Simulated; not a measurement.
# NaCl (model cell, started as NiAs type): phonons and vibrational spectra

Wanted: phonon frequencies of NaCl (model cell, started as NiAs type) and what follows from them.

Calculated with an electronic-structure code; DFT PBEsol, scalar-relativistic, plane waves, PAW.

The structure was built from a prototype and need not be the compound's stable phase.

## (1) Starting point

Symmetry: P6_3/mmc, No. 194, hexagonal system. The conventional cell has a = 3.882 Å, b = 3.882 Å, c = 6.211 Å, α = 90.00°, β = 90.00°, γ = 120.00°. Nearest to Na lie 6 Cl at 2.73 Å. Nearest to Cl lie 6 Na at 2.73 Å. Farther neighbours and most contacts between anions are not listed.

Structure file:

```cif
data_structure
_symmetry_space_group_name_H-M 'P6_3/mmc'
_symmetry_Int_Tables_number 194
_cell_length_a 3.8822
_cell_length_b 3.8822
_cell_length_c 6.2115
_cell_angle_alpha 90.000
_cell_angle_beta 90.000
_cell_angle_gamma 120.000
_cell_volume 81.07
loop_
_atom_site_label
_atom_site_type_symbol
_atom_site_symmetry_multiplicity
_atom_site_Wyckoff_symbol
_atom_site_fract_x
_atom_site_fract_y
_atom_site_fract_z
_atom_site_occupancy
Na1 Na 2 a 0.00000 0.00000 0.00000 1
Cl1 Cl 2 c 0.33333 0.66667 0.25000 1
```

## (2) Bringing the structure to rest

Harmonic phonons are second derivatives at a point where the forces vanish, and they are wanted at zero stress, so atoms and cell are relaxed first.

input.yaml

```yaml
crystal:
  lattice:
    - [3.88216, 0.0, 0.0]
    - [-1.94108, 3.36205, 0.0]
    - [0.0, 0.0, 6.21145]
  atoms:
    - { symbol: Na, position: [0.0, 0.0, 0.0] }
    - { symbol: Na, position: [0.0, 0.0, 0.5] }
    - { symbol: Cl, position: [0.333333, 0.666667, 0.25] }
    - { symbol: Cl, position: [0.666667, 0.333333, 0.75] }
kpoints:
  mp_grid: { grid: [6, 6, 4] }
hamiltonian:
  xc: pbesol
scf:
  occupations: { method: gaussian, width: 0.02 }
output:
  forces: true
  stress: true
  eigenvalues: true
  write_density: true
  write_potential: true
  elf: true
  volumetric_format: npy
relax:
  adjacent_minimum: "off"
  f_tol: 0.005
  max_steps: 80
  cell: { stress_tol: 0.05 }
```

Run with:

```
$ dft run input.yaml --threads 4 --pin off --max-ram 7168MiB --backend cpu --events-out ev --progress --plain --runs-dir out
```

Numbers of over 12 decimals in the logs are rounded to 6 here.

Output:

```text
Warning: the atoms were moved onto the symmetric positions of the space group found under crystal.symmetry.tolerance 1.0e-5 (fractional; no operation is sought that the atoms, as they stand in a round, miss by more than twice it, and no atom is moved by as much as it), and the run uses the moved positions. Before a round's move an operation carried an atom to 3.88e-6 Å from where it should land, the largest such dist [...]
Engine: dft, aarch64-unknown-linux-gnu
Pseudopotentials: kind: paw
Pseudopotential: Na, paw, valence charge 9, recommended cutoff 420 eV (normal), Na.paw
Pseudopotential: Cl, paw, valence charge 7, recommended cutoff 420 eV (normal), Cl.paw
Functional definition: PBEsol
  exchange = pbesol_x
  correlation = pbesol_c
Crystal: 4 atoms, lattice volume = 81.072 Å³
Basis set: ecut = 420 eV, 1605 PW (Γ), exchange–correlation on 54×54×90 points (8 copies of the dense FFT grid, shifted against one another)
Bands: 20, of which v1, the nominal top of the filled ones, is band 16 counted from 1 (15 counted from 0)
Symmetry: 24 space group operations
Space group: P63/mmc (ITA 194), of the structure as read, at distance tolerance 4.3e-5 Å
k-points: 21 of 144
Non-local potential: Na, projectors of the file, l = 0: 3, l = 1: 2, l = 2: 1
Non-local potential: Cl, projectors of the file, l = 0: 2, l = 1: 2, l = 2: 2
PAW form: soft (Blöchl's): semilocal exchange-correlation on the pseudo side does not see the compensation charge
PAW frozen core: Na, regenerated for the run's functional, and the local potential with it (the file was generated under x = pbe(κ = 0.804, μ = 0.219515), c = pbe(β = 0.066725))
PAW frozen core: Cl, regenerated for the run's functional, and the local potential with it (the file was generated under x = pbe(κ = 0.804, μ = 0.219515), c = pbe(β = 0.066725))
PAW one-centre angular grid: Na, 110 points (default); XC on 64 Gauss nodes
PAW one-centre angular grid: Cl, 110 points (default); XC on 64 Gauss nodes
Initial density: superposition of atomic densities (neutral atoms: chi_scale 0, normalization atom), corrected by the library's trained network
Initial wavefunctions: pseudopotential atomic-orbital guess
Functional: x = pbesol(κ = 0.804, μ = 0.123457), c = pbesol(β = 0.046)
SCF iter   1: F=—  HF=-5080.373386 eV  |F-HF|=—  |Δ(HF+E_count)|=         —  Δρ=3.49e-3  dr2=1.09e-2  ethr=1.77e-3  ⟨swp⟩=6.7  Hψ=1914  notcnv=0
preconditioner: auto → Resta (q_TF=auto, 2.337 Å⁻¹)  ε∞=2.2  [insulator: Δε(μ)=5.229 eV  Ē_g=19.724 eV  σ=0.020 eV  W_gap=1.00  n_scr=22 (ndim 8)  ℏωp=21.8 eV  f_vac=0.023  D(μ)=0.00/eV (n_scr^D=0)  ε∞_Penn≈2.2]
SCF iter   2: F=—  HF=-5080.366762 eV  |F-HF|=—  |Δ(HF+E_count)|=   6.62e-3  Δρ=1.75e-3  dr2=3.51e-3  ethr=3.39e-5  ⟨swp⟩=2.8  Hψ=970  notcnv=0
SCF iter   3: F=—  HF=-5080.366122 eV  |F-HF|=—  |Δ(HF+E_count)|=   6.40e-4  Δρ=8.85e-4  dr2=6.49e-4  ethr=1.10e-5  ⟨swp⟩=2.0  Hψ=672  notcnv=0
SCF iter   4: F=—  HF=-5080.365895 eV  |F-HF|=—  |Δ(HF+E_count)|=   2.27e-4  Δρ=2.30e-4  dr2=2.84e-5  ethr=2.03e-6  ⟨swp⟩=2.0  Hψ=563  notcnv=0
SCF iter   5: F=—  HF=-5080.365907 eV  |F-HF|=—  |Δ(HF+E_count)|=   1.18e-5  Δρ=6.68e-5  dr2=6.28e-6  ethr=8.87e-8  ⟨swp⟩=2.0  Hψ=588  notcnv=0
SCF iter   6: F=-5080.365905 eV  HF=-5080.365905 eV  |F-HF|=1.53e-8  |Δ(HF+E_count)|=   1.23e-6  Δρ=6.90e-6  dr2=7.15e-8  ethr=3.13e-10  ⟨swp⟩=6.0  Hψ=2569  notcnv=0
SCF 1 converged in 6 iterations: F = -5080.365905 eV  dr2 = 7.15e-8
  greatest PAW one-centre occupation: 0.999 electrons in one spin orbital (limit 2), on the Na atom at site 1 (counted from 0), in its partial waves of l = 0
relax step   1: F+E_penalty+E_count = -5080.36590537 eV  Δ(F+E_penalty+E_count) = +0.000e0 eV  max|allowed force component| = 9.252e-18 eV/Å  Δτ_max = 0.0000 Å  P = +2.755 GPa  Ω = 81.072 Å³  (6 SCF iters, dr2 threshold 1.00e-7 eV, accepted)
Crystal: 4 atoms, lattice volume = 84.984 Å³
Basis set: ecut = 420 eV, 1677 PW (Γ), exchange–correlation on 54×54×90 points (8 copies of the dense FFT grid, shifted against one another)
Initial density: handed on by an earlier stage of this run
Initial wavefunctions: those handed on with the density
iter 1 solved again at ethr=1.46e-5 eV; its pass at ethr=3.10e-3 eV (dr2=4.66e-3 eV) is discarded
SCF iter   1: F=—  HF=-5080.453612 eV  |F-HF|=—  |Δ(HF+E_count)|=         —  Δρ=2.45e-3  dr2=4.91e-3  ethr=1.46e-5  ⟨swp⟩=2.2  Hψ=2739  notcnv=0
preconditioner: auto → Resta (q_TF=auto, 2.318 Å⁻¹)  ε∞=2.2  [insulator: Δε(μ)=5.155 eV  Ē_g=19.547 eV  σ=0.020 eV  W_gap=1.00  n_scr=22 (ndim 8)  ℏωp=21.3 eV  f_vac=0.027  D(μ)=0.00/eV (n_scr^D=0)  ε∞_Penn≈2.2]
SCF iter   2: F=—  HF=-5080.452016 eV  |F-HF|=—  |Δ(HF+E_count)|=   1.60e-3  Δρ=1.23e-3  dr2=1.15e-3  ethr=1.46e-5  ⟨swp⟩=2.0  Hψ=796  notcnv=0
SCF iter   3: F=—  HF=-5080.451749 eV  |F-HF|=—  |Δ(HF+E_count)|=   2.67e-4  Δρ=2.92e-4  dr2=9.37e-5  ethr=3.58e-6  ⟨swp⟩=2.1  Hψ=581  notcnv=0
SCF iter   4: F=—  HF=-5080.451749 eV  |F-HF|=—  |Δ(HF+E_count)|=  2.05e-10  Δρ=5.99e-5  dr2=2.25e-6  ethr=2.93e-7  ⟨swp⟩=2.5  Hψ=745  notcnv=0
SCF iter   5: F=-5080.451751 eV  HF=-5080.451751 eV  |F-HF|=1.25e-8  |Δ(HF+E_count)|=   2.22e-6  Δρ=1.24e-5  dr2=1.63e-7  ethr=1.25e-9  ⟨swp⟩=9.6  Hψ=3248  notcnv=0
SCF 2 converged in 5 iterations: F = -5080.451751 eV  dr2 = 1.63e-7
  Residual-converged pass: ⟨swp⟩=1.0  Hψ=504  notcnv=0  max |occ|·‖R‖ = 6.8e-9 eV (tolerance 1.0e-8 eV)  dr2=1.63e-7  dr2_onsite=2.53e-8  max |Δocc| = 0.0e0
relax step   2: F+E_penalty+E_count = -5080.45175101 eV  Δ(F+E_penalty+E_count) = -8.585e-2 eV  max|allowed force component| = 1.099e-17 eV/Å  Δτ_max = 0.0000 Å  P = +1.090 GPa  Ω = 84.984 Å³  energy of the carried Pulay correction = -6.319e-5 eV  (5 SCF iters, dr2 threshold 4.00e-7 eV, accepted)
Crystal: 4 atoms, lattice volume = 87.618 Å³
Basis set: ecut = 420 eV, 1727 PW (Γ), exchange–correlation on 54×54×90 points (8 copies of the dense FFT grid, shifted against one another)
iter 1 solved again at ethr=6.78e-6 eV; its pass at ethr=3.10e-3 eV (dr2=2.17e-3 eV) is discarded
SCF iter   1: F=—  HF=-5080.471645 eV  |F-HF|=—  |Δ(HF+E_count)|=         —  Δρ=1.61e-3  dr2=2.29e-3  ethr=6.78e-6  ⟨swp⟩=2.0  Hψ=2750  notcnv=0
preconditioner: auto → Resta (q_TF=auto, 2.307 Å⁻¹)  ε∞=2.2  [insulator: Δε(μ)=4.959 eV  Ē_g=19.453 eV  σ=0.020 eV  W_gap=1.00  n_scr=22 (ndim 8)  ℏωp=21.0 eV  f_vac=0.030  D(μ)=0.00/eV (n_scr^D=0)  ε∞_Penn≈2.2]
SCF iter   2: F=—  HF=-5080.470903 eV  |F-HF|=—  |Δ(HF+E_count)|=   7.42e-4  Δρ=7.98e-4  dr2=5.18e-4  ethr=6.78e-6  ⟨swp⟩=2.0  Hψ=779  notcnv=0
SCF iter   3: F=—  HF=-5080.470787 eV  |F-HF|=—  |Δ(HF+E_count)|=   1.16e-4  Δρ=2.02e-4  dr2=4.61e-5  ethr=1.62e-6  ⟨swp⟩=1.9  Hψ=536  notcnv=0
SCF iter   4: F=—  HF=-5080.470797 eV  |F-HF|=—  |Δ(HF+E_count)|=   9.83e-6  Δρ=3.93e-5  dr2=1.02e-6  ethr=1.44e-7  ⟨swp⟩=2.4  Hψ=705  notcnv=0
SCF iter   5: F=-5080.470798 eV  HF=-5080.470798 eV  |F-HF|=9.18e-9  |Δ(HF+E_count)|=   9.71e-7  Δρ=7.71e-6  dr2=5.28e-8  ethr=1.25e-9  ⟨swp⟩=9.0  Hψ=2964  notcnv=0
SCF 3 converged in 5 iterations: F = -5080.470798 eV  dr2 = 5.28e-8
  Residual-converged pass: ⟨swp⟩=1.0  Hψ=504  notcnv=0  max |occ|·‖R‖ = 7.0e-9 eV (tolerance 1.0e-8 eV)  dr2=5.28e-8  dr2_onsite=1.33e-8  max |Δocc| = 0.0e0
relax step   3: F+E_penalty+E_count = -5080.47079768 eV  Δ(F+E_penalty+E_count) = -1.905e-2 eV  max|allowed force component| = 3.238e-17 eV/Å  Δτ_max = 0.0000 Å  P = +0.165 GPa  Ω = 87.618 Å³  energy of the carried Pulay correction = -1.039e-4 eV  (5 SCF iters, dr2 threshold 4.00e-7 eV, accepted)
[...]
relax step   4: F+E_penalty+E_count = -5080.47111525 eV  Δ(F+E_penalty+E_count) = -3.176e-4 eV  max|allowed force component| = 3.238e-17 eV/Å  Δτ_max = 0.0000 Å  P = +0.014 GPa  Ω = 88.106 Å³  energy of the carried Pulay correction = -1.114e-4 eV  (4 SCF iters, dr2 threshold 1.47e-7 eV, accepted)
[...]
relax step   5: F+E_penalty+E_count = -5080.47166958 eV  Δ(F+E_penalty+E_count) = -5.543e-4 eV  max|allowed force component| = 3.238e-17 eV/Å  Δτ_max = 0.0000 Å  P = +0.031 GPa  Ω = 88.106 Å³  stress off target by 5.71e-2 GPa  SCF on the basis re-selected at this cell (its energy is not comparable with the rows above)  (6 SCF iters)
[...]
relax step   6: F+E_penalty+E_count = -5080.47168486 eV  Δ(F+E_penalty+E_count) = -1.528e-5 eV  max|allowed force component| = 1.388e-17 eV/Å  Δτ_max = 0.0000 Å  P = +0.001 GPa  Ω = 88.204 Å³  energy of the carried Pulay correction = -1.334e-6 eV  (4 SCF iters, dr2 threshold 8.14e-9 eV, accepted)
iter 1 solved again at ethr=2.12e-6 eV; its pass at ethr=3.10e-3 eV (dr2=6.77e-4 eV) is discarded
SCF iter   1: F=—  HF=-5080.471647 eV  |F-HF|=—  |Δ(HF+E_count)|=         —  Δρ=7.58e-5  dr2=1.15e-7  ethr=2.12e-6  ⟨swp⟩=2.3  Hψ=2797  notcnv=0
eigensolver tolerance schedule: the retry pair's looser diagonalisation over-reported the residual by 5909.71 of it (diagonalisation noise at an unbounded share of the residual, at the tolerance the schedule requests for it); recorded, not acted on — ethr = c·dr2/N_el stays at c = 1.0e-1
preconditioner: auto → Resta (q_TF=auto, 2.304 Å⁻¹)  ε∞=2.2  [insulator: Δε(μ)=4.899 eV  Ē_g=19.463 eV  σ=0.020 eV  W_gap=1.00  n_scr=22 (ndim 8)  ℏωp=20.9 eV  f_vac=0.028  D(μ)=0.00/eV (n_scr^D=0)  ε∞_Penn≈2.2]
SCF iter   2: F=—  HF=-5080.471668 eV  |F-HF|=—  |Δ(HF+E_count)|=   2.13e-5  Δρ=3.82e-5  dr2=3.58e-8  ethr=3.58e-10  ⟨swp⟩=3.0  Hψ=933  notcnv=0
SCF iter   3: F=—  HF=-5080.471684 eV  |F-HF|=—  |Δ(HF+E_count)|=   1.64e-5  Δρ=9.79e-6  dr2=3.00e-9  ethr=1.12e-10  ⟨swp⟩=2.0  Hψ=702  notcnv=0
SCF iter   4: F=—  HF=-5080.471686 eV  |F-HF|=—  |Δ(HF+E_count)|=   1.14e-6  Δρ=7.24e-7  dr2=5.63e-10  ethr=9.36e-12  ⟨swp⟩=2.0  Hψ=699  notcnv=0
SCF iter   5: F=-5080.471686 eV  HF=-5080.471686 eV  |F-HF|=0.00e0  |Δ(HF+E_count)|=  3.27e-11  Δρ=1.30e-7  dr2=1.54e-11  ethr=1.00e-12  ⟨swp⟩=4.0  Hψ=1899  notcnv=0
SCF 7 converged in 5 iterations: F = -5080.471686 eV  dr2 = 1.54e-11
relax step   7: F+E_penalty+E_count = -5080.47168560 eV  Δ(F+E_penalty+E_count) = -7.424e-7 eV  max|allowed force component| = 1.330e-17 eV/Å  Δτ_max = 0.0000 Å  P = +0.001 GPa  Ω = 88.204 Å³  stress off target by 1.93e-3 GPa  SCF on the basis re-selected at this cell (its energy is not comparable with the rows above)  (5 SCF iters)
basis re-selected at this cell: Δ(F+E_penalty+E_count) = -7.424e-7 eV, ΔP = -0.000 GPa vs the last step (what re-selecting the basis moved, of the pressure what is left beyond the Pulay correction that the steps carried, after the strain that the cell walked since its last selection, with what the two solves' SCF thresholds leave and, on support functions, any second-order correction that the steps lacked; it is no m [...]
SCF converged after 5 iterations
Free energy (F): -5080.471686 eV
Harris-Foulkes:  -5080.471686 eV  (|F-HF|=0.00e0)
Internal energy: -5080.471686 eV  (E = F + TS)
E sigma→0 (E₀):  -5080.471686 eV
Fermi energy:    3.715909 eV
--- Per-component energies (eV) ---
  E_band       = -464.775772
  E_kinetic    = 565.187005
  E_local      = -3058.523586  (includes V_loc(G=0)·N_el)
  E_nonlocal   = 289.653937
  E_hartree    = 1077.633769
  E_xc         = -289.975041
  E_vxc        = -343.680068  (∫ρ·V_xc dr)
  E_paw        = -1790.636635  (= ΣΔE_a)
  E_vpaw       = -72.680838  (= ΣTr[D̂ρ^β])
  E_aug_tail   = 0.000145  (compensation charges beyond the density's cutoff)
  E_ewald      = -1874.077532
  E_core_change = 0.266252  (= ΣΔE_core)
  E_smearing   = -0.000000  (= −TS)
  E_closure    = 0.000000  (closes the sum)
  Σ components = -5080.471686   (vs F -5080.471686, Δ=0.00e0)
--- Forces (eV/Å), atoms counted from 1 ---
  atom   1  Na     0.00000000    -0.00000000    -0.00000000
  atom   2  Na    -0.00000000    -0.00000000     0.00000000
  atom   3  Cl    -0.00000000    -0.00000000     0.00000000
  atom   4  Cl    -0.00000000     0.00000000    -0.00000000
  max |Σ_I F_I| component: 1.39e-17 eV/Å
--- Stress (GPa, compression-positive) ---
        0.001056      -0.000000      -0.000000
        0.000000       0.001056       0.000000
       -0.000000       0.000000       0.001928
  P = ⅓ Tr σ = 0.0013 GPa (0.013 kbar)
--- Band table (eV; the first three rows and the last of 21) ---
  k-point 0: bands = [... 12 lower, 1.0471, 1.0471, 1.2665, 1.2665, 6.1653, 8.4293, 11.2382, 11.3952]
  k-point 1: bands = [... 12 lower, 1.0782, 1.0782, 1.2333, 1.2333, 6.6573, 8.2953, 11.0502, 11.0552]
  k-point 2: bands = [... 12 lower, 1.1547, 1.1547, 1.1547, 1.1547, 7.6438, 7.6438, 10.8088, 10.8088]
  k-point 20: bands = [... 12 lower, -0.0826, -0.0826, 0.7351, 0.7351, 9.4433, 9.4433, 10.5115, 10.5115]
--- Relaxed structure (5 steps of the walk, 5 accepted, 2 SCFs on fresh bases) ---
  F+E_penalty+E_count = -5080.47168560 eV   max|allowed force component| = 1.330e-17 eV/Å   (the final SCF, on the basis selected at the relaxed cell)
  cell:  # Å, volume = 88.2039 Å³
    - [3.884961, 0.0, 0.0]
    - [-1.942480, 3.364475, 0.0]
    - [0.0, 0.0, 6.748135]
  atoms:
    - { symbol: Na, position: [0, 0, 0.0] }
    - { symbol: Na, position: [0, 0, 0.5] }
    - { symbol: Cl, position: [0.333333, 0.666667, 0.25] }
    - { symbol: Cl, position: [0.666667, 0.333333, 0.750000] }
```

It took 4.8 s on 4 threads of Arm Neoverse V2, shared host; peak memory 0.37 GiB; 15 s of CPU time.

Step by step:

| step | energy less that of the first step (eV) | largest force component (eV/Å) | pressure (GPa) | volume (Å³) |
| --- | --- | --- | --- | --- |
| 1 | 0.0000 | 0.0000 | 2.75 | 81.07 |
| 2 | -0.0858 | 0.0000 | 1.09 | 84.98 |
| 3 | -0.1049 | 0.0000 | 0.17 | 87.62 |
| 4 | -0.1052 | 0.0000 | 0.01 | 88.11 |
| 5* | -0.1058 | 0.0000 | 0.03 | 88.11 |
| 6 | -0.1058 | 0.0000 | 0.00 | 88.20 |
| 7* | -0.1058 | 0.0000 | 0.00 | 88.20 |

Relaxation steps marked * repeat the geometry before them on a plane-wave basis chosen anew for their cell, so energy and pressure can jump there.

The run keeps the 24 symmetry operations that it works with, so distortions that break them were not tested.

```
conventional cell, symmetrised  before  after  change
                         a (Å)   3.882  3.885  +0.1 %
                         b (Å)   3.882  3.885  +0.1 %
                         c (Å)   6.211  6.748  +8.6 %
              volume (Å³/atom)   20.27  22.05  +8.8 %
```

The relaxed structure:

```xyz
4
Lattice="3.8850 0.0000 0.0000 -1.9425 3.3645 0.0000 0.0000 0.0000 6.7481" Properties=species:S:1:pos:R:3 pbc="T T T"
Na    0.0000    0.0000    0.0000
Na    0.0000    0.0000    3.3741
Cl    0.0000    2.2430    1.6870
Cl    1.9425    1.1215    5.0611
```

Numbers from this step:

- pressure: 0.001346 GPa
- gap on the k-mesh: 4.899 eV
- volume per atom: 22.05 Å³
- direct gap on mesh: 4.899 eV

Electrostatic potential energy in the ac plane at fractional y = 1.000, with atoms of Na within 0.2 Å of it. With pseudopotentials it is smooth inside the atoms' cores, unlike the true potential.

Values in eV, 24 rows by 14 columns, each cell a mean:
```
-53 -45 -16   0   4   6   7   7   7   5   3  -3 -26 -48
-33 -21  -5   2   5   6   7   7   7   6   4   1 -10 -25
 -5  -2   2   4   6   7   7   7   7   6   5   4   1  -3
  3   3   5   6   6   7   7   6   7   7   6   5   4   3
  5   5   6   7   7   6   6   5   6   7   7   6   6   5
  6   6   7   7   7   6   5   5   5   6   7   7   6   6
  5   6   6   7   7   6   5   5   6   6   7   7   6   6
  4   4   5   6   7   7   6   6   6   7   6   6   5   4
 -1   0   3   5   6   7   7   7   7   7   6   4   2   0
-21 -13  -2   3   5   6   7   7   7   6   5   2  -5 -15
-52 -40 -13   0   4   6   7   7   7   6   3  -2 -22 -45
-54 -53 -21  -1   4   6   7   7   7   5   3  -5 -34 -53
-53 -45 -16   0   4   6   7   7   7   5   3  -3 -26 -48
-33 -21  -5   2   5   6   7   7   7   6   4   1 -10 -25
 -5  -2   2   4   6   7   7   7   7   6   5   4   1  -3
  3   3   5   6   6   7   7   6   7   7   6   5   4   3
  5   5   6   7   7   6   6   5   6   7   7   6   6   5
  6   6   7   7   7   6   5   5   5   6   7   7   6   6
  5   6   6   7   7   6   5   5   6   6   7   7   6   6
  4   4   5   6   7   7   6   6   6   7   6   6   5   4
 -1   0   3   5   6   7   7   7   7   7   6   4   2   0
-21 -13  -2   3   5   6   7   7   7   6   5   2  -5 -15
-52 -40 -13   0   4   6   7   7   7   6   3  -2 -22 -45
-54 -53 -21  -1   4   6   7   7   7   5   3  -5 -34 -53
```
Columns run along a (3.9 Å; values clipped at the 3rd and 97th percentile), rows up along c (6.7 Å). Atoms in or near the plane, at fractional coordinates: Na at (0.00, 0.00), Na at (0.00, 0.50).

Valence density in the ac plane at fractional y = 1.000, with atoms of Na within 0.2 Å of it. It is the smooth field of the valence electrons, not physical close to the nuclei.

Values in e/Å³, 24 rows by 14 columns, each cell a mean:
```
14  8  2  0  0  0  0  0  0  0  0  0  3 10
 5  3  1  0  0  0  0  0  0  0  0  0  1  3
 0  0  0  0  0  0  0  0  0  0  0  0  0  0
 0  0  0  0  0  0  0  0  0  0  0  0  0  0
 0  0  0  0  0  0  0  0  0  0  0  0  0  0
 0  0  0  0  0  0  0  0  0  0  0  0  0  0
 0  0  0  0  0  0  0  0  0  0  0  0  0  0
 0  0  0  0  0  0  0  0  0  0  0  0  0  0
 0  0  0  0  0  0  0  0  0  0  0  0  0  0
 2  1  0  0  0  0  0  0  0  0  0  0  1  2
12  7  1  0  0  0  0  0  0  0  0  0  3  8
19 12  3  0  0  0  0  0  0  0  0  1  5 14
14  8  2  0  0  0  0  0  0  0  0  0  3 10
 5  3  1  0  0  0  0  0  0  0  0  0  1  3
 0  0  0  0  0  0  0  0  0  0  0  0  0  0
 0  0  0  0  0  0  0  0  0  0  0  0  0  0
 0  0  0  0  0  0  0  0  0  0  0  0  0  0
 0  0  0  0  0  0  0  0  0  0  0  0  0  0
 0  0  0  0  0  0  0  0  0  0  0  0  0  0
 0  0  0  0  0  0  0  0  0  0  0  0  0  0
 0  0  0  0  0  0  0  0  0  0  0  0  0  0
 2  1  0  0  0  0  0  0  0  0  0  0  1  2
12  7  1  0  0  0  0  0  0  0  0  0  3  8
19 12  3  0  0  0  0  0  0  0  0  1  5 14
```
Columns run along a (3.9 Å), rows up along c (6.7 Å). Atoms in or near the plane, at fractional coordinates: Na at (0.00, 0.00), Na at (0.00, 0.50).

ELF in the ac plane at fractional y = 1.000, with atoms of Na within 0.2 Å of it. It is the smooth field of the valence electrons, not physical close to the nuclei.

Ten even steps from '_' (0.01) to '@' (0.79), each cell a mean:
```
==****::______________--##**
####==____..::--::..__..++##
==--____..++**##**==..__..--
______..==##%%%%%%##--______
______--**%%@@@@@@%%++::____
____..==##@@@@@@@@%%**--____
____..--##@@@@@@@@%%**::____
______..++%%@@@@%%##==..____
::..____::**######++..____::
##**::____::====--..____==**
++##**..______..______--##**
::++##::______________==##==
==****::______________--##**
####==____..::--::..__..++##
==--____..++**##**==..__..--
______..==##%%%%%%##--______
______--**%%@@@@@@%%++::____
____..==##@@@@@@@@%%**--____
____..--##@@@@@@@@%%**::____
______..++%%@@@@%%##==..____
::..____::**######++..____::
##**::____::====--..____==**
++##**..______..______--##**
::++##::______________==##==
```
Columns run along a (3.9 Å), rows up along c (6.7 Å). Atoms in or near the plane, at fractional coordinates: Na at (0.00, 0.00), Na at (0.00, 0.50).

In this step the volume went from 20.27 to 22.05 Å³/atom.

[end of part 1 of 2]

[Logs are printed without paths, hosts, clocks, repeated set-up lines and the standing remarks that a program may print on its own settings, such as how far it seeks lower states.]

[Hosts, paths, dates, database ids (printed as entryN), source tags and the programs' standing remarks are cut or masked in the printed files.]
